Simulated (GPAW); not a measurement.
# Screening of a field by H-GaN-H chair monolayer, part 2 of 2

Aim: the dipole that a field along the normal induces in H-GaN-H chair monolayer.

GPAW 26.7.0; GPAW, PAW setups; layer in a repeated cell with vacuum, relaxation of atoms and in-plane cell (the session's first sound run).

So far, upper work function (eV): step 3 (plane waves, PBE) 6.39.

### 6. Field on

Level of this step: GPAW, PAW setups; slab in vacuum (GPAW).

run.py reads:

```python
import json
import numpy as np
from ase import Atoms
from gpaw import GPAW, PW
from gpaw.external import ConstantElectricField

slab = Atoms(
    ['H', 'N', 'Ga', 'H'],
    positions=[
        [1.60520, 0.92677, 7.00000],
        [1.60520, 0.92677, 8.02463],
        [-0.00000, 1.85352, 8.76301],
        [-0.00000, 1.85352, 10.34525]],
    cell=[[3.2104, -0.0, 0.0], [-1.6052, 2.78029, 0.0], [0.0, 0.0, 17.3452]],
    pbc=[True, True, False])

slab.calc = GPAW(mode=PW(500), xc='PBE', kpts={'size': (12, 12, 1), 'gamma': True},
                 occupations={'name': 'fermi-dirac', 'width': 0.05}, nbands='200%',
                 convergence={'density': 1e-05}, maxiter=200,
                 poissonsolver={'dipolelayer': 'xy'},
                 external=ConstantElectricField(-0.05, [0, 0, 1]),
                 symmetry={'tolerance': 1e-3}, txt='slab.txt')
result = {}
energy = slab.get_potential_energy()
fermi = slab.calc.get_fermi_level()
v = slab.calc.get_electrostatic_potential().mean((0, 1)) - fermi
n = slab.calc.get_pseudo_density().mean((0, 1))
L = slab.cell[2, 2]
z = np.arange(len(v)) * L / len(v)
low, high = slab.positions[:, 2].min(), slab.positions[:, 2].max()
below, above = np.interp([low - 4.8, high + 4.8], z, v)
slopes = [np.interp(x, z, np.gradient(v, z)) for x in (low - 4.8, high + 4.8)]
eps = np.array([[slab.calc.get_eigenvalues(k, s) for k in range(len(slab.calc.get_ibz_k_points()))]
                for s in range(slab.calc.get_number_of_spins())]) - fermi
top, bottom = eps[eps < 0].max(), eps[eps > 0].min()
dipole = slab.get_dipole_moment()[2]
print(f'energy {energy:.4f} eV, Fermi level {fermi:.4f} eV, dipole {dipole:.5f} e A')
print(f'potential 4.8 A off the faces, from the Fermi level: lower {below:.4f} eV, upper {above:.4f} eV')
print(f'slope of the potential there: lower {slopes[0]:.5f}, upper {slopes[1]:.5f} eV/A')
print(f'nearest levels on the mesh: {top:.4f} and {bottom:.4f} eV')
print('magnetic moment', round(slab.get_magnetic_moment(), 3))
result.update(energy=energy, fermi=fermi, dipole=dipole, below=below, above=above, slopes=slopes, edges=[top, bottom],
              z=z.tolist(), v=v.tolist(), n=n.tolist(), positions=slab.positions.tolist(),
              forces=slab.get_forces(apply_constraint=False).tolist(), moments=slab.get_magnetic_moments().tolist())
json.dump(result, open('result.json', 'w'))
```

The run is started by

```bash
$ OMP_NUM_THREADS=1 OPENBLAS_NUM_THREADS=1 python run.py
```

The log of the run:

```text
energy -18.2317 eV, Fermi level -2.7996 eV, dipole -0.16885 e A
potential 4.8 A off the faces, from the Fermi level: lower 2.9996 eV, upper 6.4224 eV
slope of the potential there: lower -0.00016, upper 0.00026 eV/A
nearest levels on the mesh: -1.0724 and 1.9509 eV
magnetic moment 0.0
```

Elapsed: 52 s, on 1 thread of Arm Neoverse V1, shared host; peak memory 0.3 GiB.

Electrostatic potential energy of an electron (without an applied field's), less the Fermi level, planar mean against z:

z (Å), electrostatic potential energy of an electron (without an applied field's), less the Fermi level, planar mean (eV) and a bar from the least value:
```
        0        4.7 ###########################
        1        3.0 ########################
        2        3.0 ########################
        3        3.0 ########################
        4        3.0 ########################
        5        3.0 ########################
        6        2.9 ########################
        7        0.7 #####################
        8      -12.2 
        9      -10.3 ###
       10        3.4 #########################
       11        5.8 #############################
       12        6.4 ##############################
       13        6.4 ##############################
       14        6.4 ##############################
       15        6.4 ##############################
       16        6.4 ##############################
       17        6.2 ##############################
```

### 7. In a field

run.py, as its differences from that of step 6:

```diff
@@ -20,3 +20,3 @@
                  poissonsolver={'dipolelayer': 'xy'},
-                 external=ConstantElectricField(-0.05, [0, 0, 1]),
+                 external=ConstantElectricField(0.05, [0, 0, 1]),
                  symmetry={'tolerance': 1e-3}, txt='slab.txt')
```

The log of the run:

```text
energy -18.2157 eV, Fermi level -2.7639 eV, dipole -0.15172 e A
potential 4.8 A off the faces, from the Fermi level: lower 3.1366 eV, upper 6.2121 eV
slope of the potential there: lower -0.00016, upper 0.00026 eV/A
nearest levels on the mesh: -1.1186 and 1.8026 eV
magnetic moment 0.0
```

It took 52 s on 1 thread; peak memory 0.3 GiB.

### 8. In a field

run.py, as its differences from that of step 7:

```diff
@@ -20,3 +20,3 @@
                  poissonsolver={'dipolelayer': 'xy'},
-                 external=ConstantElectricField(0.05, [0, 0, 1]),
+                 external=ConstantElectricField(0.1, [0, 0, 1]),
                  symmetry={'tolerance': 1e-3}, txt='slab.txt')
```

The log of the run:

```text
energy -18.2083 eV, Fermi level -2.7474 eV, dipole -0.14314 e A
potential 4.8 A off the faces, from the Fermi level: lower 3.2066 eV, upper 6.1083 eV
slope of the potential there: lower -0.00016, upper 0.00026 eV/A
nearest levels on the mesh: -1.1408 and 1.7224 eV
magnetic moment 0.0
```

It took 53 s on 1 thread; peak memory 0.3 GiB.

The dipole is now -0.143 e Å, against -0.16 in the run without a field.

### 9. Field on

run.py, as its differences from that of step 8:

```diff
@@ -20,3 +20,3 @@
                  poissonsolver={'dipolelayer': 'xy'},
-                 external=ConstantElectricField(0.1, [0, 0, 1]),
+                 external=ConstantElectricField(0.2, [0, 0, 1]),
                  symmetry={'tolerance': 1e-3}, txt='slab.txt')
```

The log of the run:

```text
energy -18.1948 eV, Fermi level -2.7171 eV, dipole -0.12595 e A
potential 4.8 A off the faces, from the Fermi level: lower 3.3501 eV, upper 5.9032 eV
slope of the potential there: lower -0.00017, upper 0.00026 eV/A
nearest levels on the mesh: -1.1829 and 1.5461 eV
magnetic moment 0.0
```

It took 53 s on 1 thread; peak memory 0.3 GiB.

The dipole is now -0.126 e Å, against -0.16 in the run without a field.

### 10. In a field

run.py, as its differences from that of step 9:

```diff
@@ -20,3 +20,3 @@
                  poissonsolver={'dipolelayer': 'xy'},
-                 external=ConstantElectricField(0.2, [0, 0, 1]),
+                 external=ConstantElectricField(0.3, [0, 0, 1]),
                  symmetry={'tolerance': 1e-3}, txt='slab.txt')
```

The log of the run:

```text
energy -18.1831 eV, Fermi level -2.8897 eV, dipole -0.10871 e A
potential 4.8 A off the faces, from the Fermi level: lower 3.6974 eV, upper 5.9009 eV
slope of the potential there: lower -0.00018, upper 0.00026 eV/A
nearest levels on the mesh: -1.0231 and 1.5406 eV
magnetic moment 0.0
```

Wall time 53 s (1 thread); peak memory 0.3 GiB.

The electrostatic potential energy of an electron (without an applied field's), less the Fermi level, planar mean by z:

z (Å), electrostatic potential energy of an electron (without an applied field's), less the Fermi level, planar mean (eV) and a bar from the least value:
```
      0.0        4.8 ############################
      0.5        3.7 ##########################
      1.0        3.7 ##########################
      1.5        3.7 ##########################
      2.0        3.7 ##########################
      2.5        3.7 ##########################
      3.0        3.7 ##########################
      3.5        3.7 ##########################
      4.0        3.7 ##########################
      4.5        3.7 ##########################
      5.0        3.7 ##########################
      5.5        3.7 ##########################
      6.0        3.5 ##########################
      6.5        3.0 #########################
      7.0        1.3 ######################
      7.5        0.5 #####################
      8.0      -11.9 
      8.5      -12.1 
      9.0      -10.3 ###
      9.5       -0.6 ###################
     10.0        3.1 #########################
     10.5        3.4 ##########################
     11.0        5.3 #############################
     11.5        5.8 ##############################
     12.0        5.9 ##############################
     12.5        5.9 ##############################
     13.0        5.9 ##############################
     13.5        5.9 ##############################
     14.0        5.9 ##############################
     14.5        5.9 ##############################
     15.0        5.9 ##############################
     15.5        5.9 ##############################
     16.0        5.9 ##############################
     16.5        5.9 ##############################
     17.0        5.7 ##############################
```

The dipole is now -0.109 e Å, against -0.16 in the run without a field.

### 11. The series

The members are put on one axis.

This step: induced dipole against applied field (GPAW 26.7.0).

Dipole along the normal against field:

| field (V/Å) | dipole along the normal (e·Å) |
| --- | --- |
| -0.200 | -0.194 |
| -0.100 | -0.177 |
| -0.050 | -0.169 |
| 0.000 | -0.160 |
| 0.050 | -0.152 |
| 0.100 | -0.143 |
| 0.200 | -0.126 |
| 0.300 | -0.109 |

### 12. A changed run

One more run, with changed settings.

This step: GPAW, PAW setups; slab in vacuum (GPAW 26.7.0).

run.py, as its differences from that of step 10:

```diff
@@ -4,3 +4,2 @@
 from gpaw import GPAW, PW
-from gpaw.external import ConstantElectricField
 
@@ -17,6 +16,5 @@
 slab.calc = GPAW(mode=PW(500), xc='PBE', kpts={'size': (12, 12, 1), 'gamma': True},
-                 occupations={'name': 'fermi-dirac', 'width': 0.05}, nbands='200%',
-                 convergence={'density': 1e-05}, maxiter=200,
+                 occupations={'name': 'fermi-dirac', 'width': 2.0}, nbands='200%',
+                 convergence={'density': 1e-05}, maxiter=50,
                  poissonsolver={'dipolelayer': 'xy'},
-                 external=ConstantElectricField(0.3, [0, 0, 1]),
                  symmetry={'tolerance': 1e-3}, txt='slab.txt')
```

The log of the run:

```text
energy -16.9729 eV, Fermi level -3.9754 eV, dipole -0.00377 e A
potential 4.8 A off the faces, from the Fermi level: lower 7.0574 eV, upper 7.1778 eV
slope of the potential there: lower -0.18817, upper 0.12796 eV/A
nearest levels on the mesh: -2.6092 and 1.5345 eV
magnetic moment 0.0
```

Elapsed: 35 s, on 1 thread; peak memory 0.19 GiB.

The run finished. A setting was moved off its sound value on purpose, so it serves as a test and not as the result.

The fault put into the input: a smearing of electronvolts (width = 2.0).

The two runs compared:

```
                     quantity    this run  sound run  difference
dipole along the normal (e·Å)  -0.0037692   -0.16035       0.157
```

The two runs differ clearly in the dipole along the normal: -0.00377 e·Å against -0.160 e·Å.

### 13. Summary of results

| Property | Result |
| --- | --- |
| work function, upper and lower face (Fermi level placed in the gap by the smearing) | 6.389 and 3.140 eV |
| ionisation energy from the upper face (highest filled level on the mesh) | 7.41 eV |
| electron affinity from the upper face (lowest empty Kohn-Sham level on the mesh) | 4.44 eV |
| dipole along the normal | -0.160 e Å |
| induced dipole per field | 0.172 e Å per V/Å |
| out-of-plane polarisability per area, α/(ε0 A) | 3.48 Å |

The field induces 0.172 e Å per V/Å, a polarisable thickness α/(ε0 A) of 3.48 Å beside 3.35 Å between the outermost nuclei. A perfect conductor would give the distance between its two image planes; a dielectric of thickness t gives t(1 - 1/ε). The two faces differ by 3.2 eV, the step that the slab's dipole makes (e p/(ε0 A) gives 3.3 eV), so the dipole layer is needed. The levels nearest the Fermi level on the mesh lie 2.97 eV apart, so the slab is gapped there: the smearing puts the Fermi level inside the gap, and from either face the ionisation energy is the work function plus 1.0 eV. Both are Kohn-Sham levels on the mesh, and semilocal gaps are too small, so the affinity tends to come out too large and the ionisation energy too small. The induced dipole is linear in the field over this range. The relaxation of atoms and cell ran in a fully periodic cell without the dipole layer, so the atoms of this polar layer felt a small spurious field. The layer's cell and atoms come from the relaxation; spin-orbit coupling and temperature are left out.

[Logs are printed without paths, hosts, clocks, repeated set-up lines and the standing remarks that a program may print on its own settings, such as how far it seeks lower states.]

[Hosts, paths, dates, database ids (printed as entryN), source tags and the programs' standing remarks are cut or masked in the printed files.]
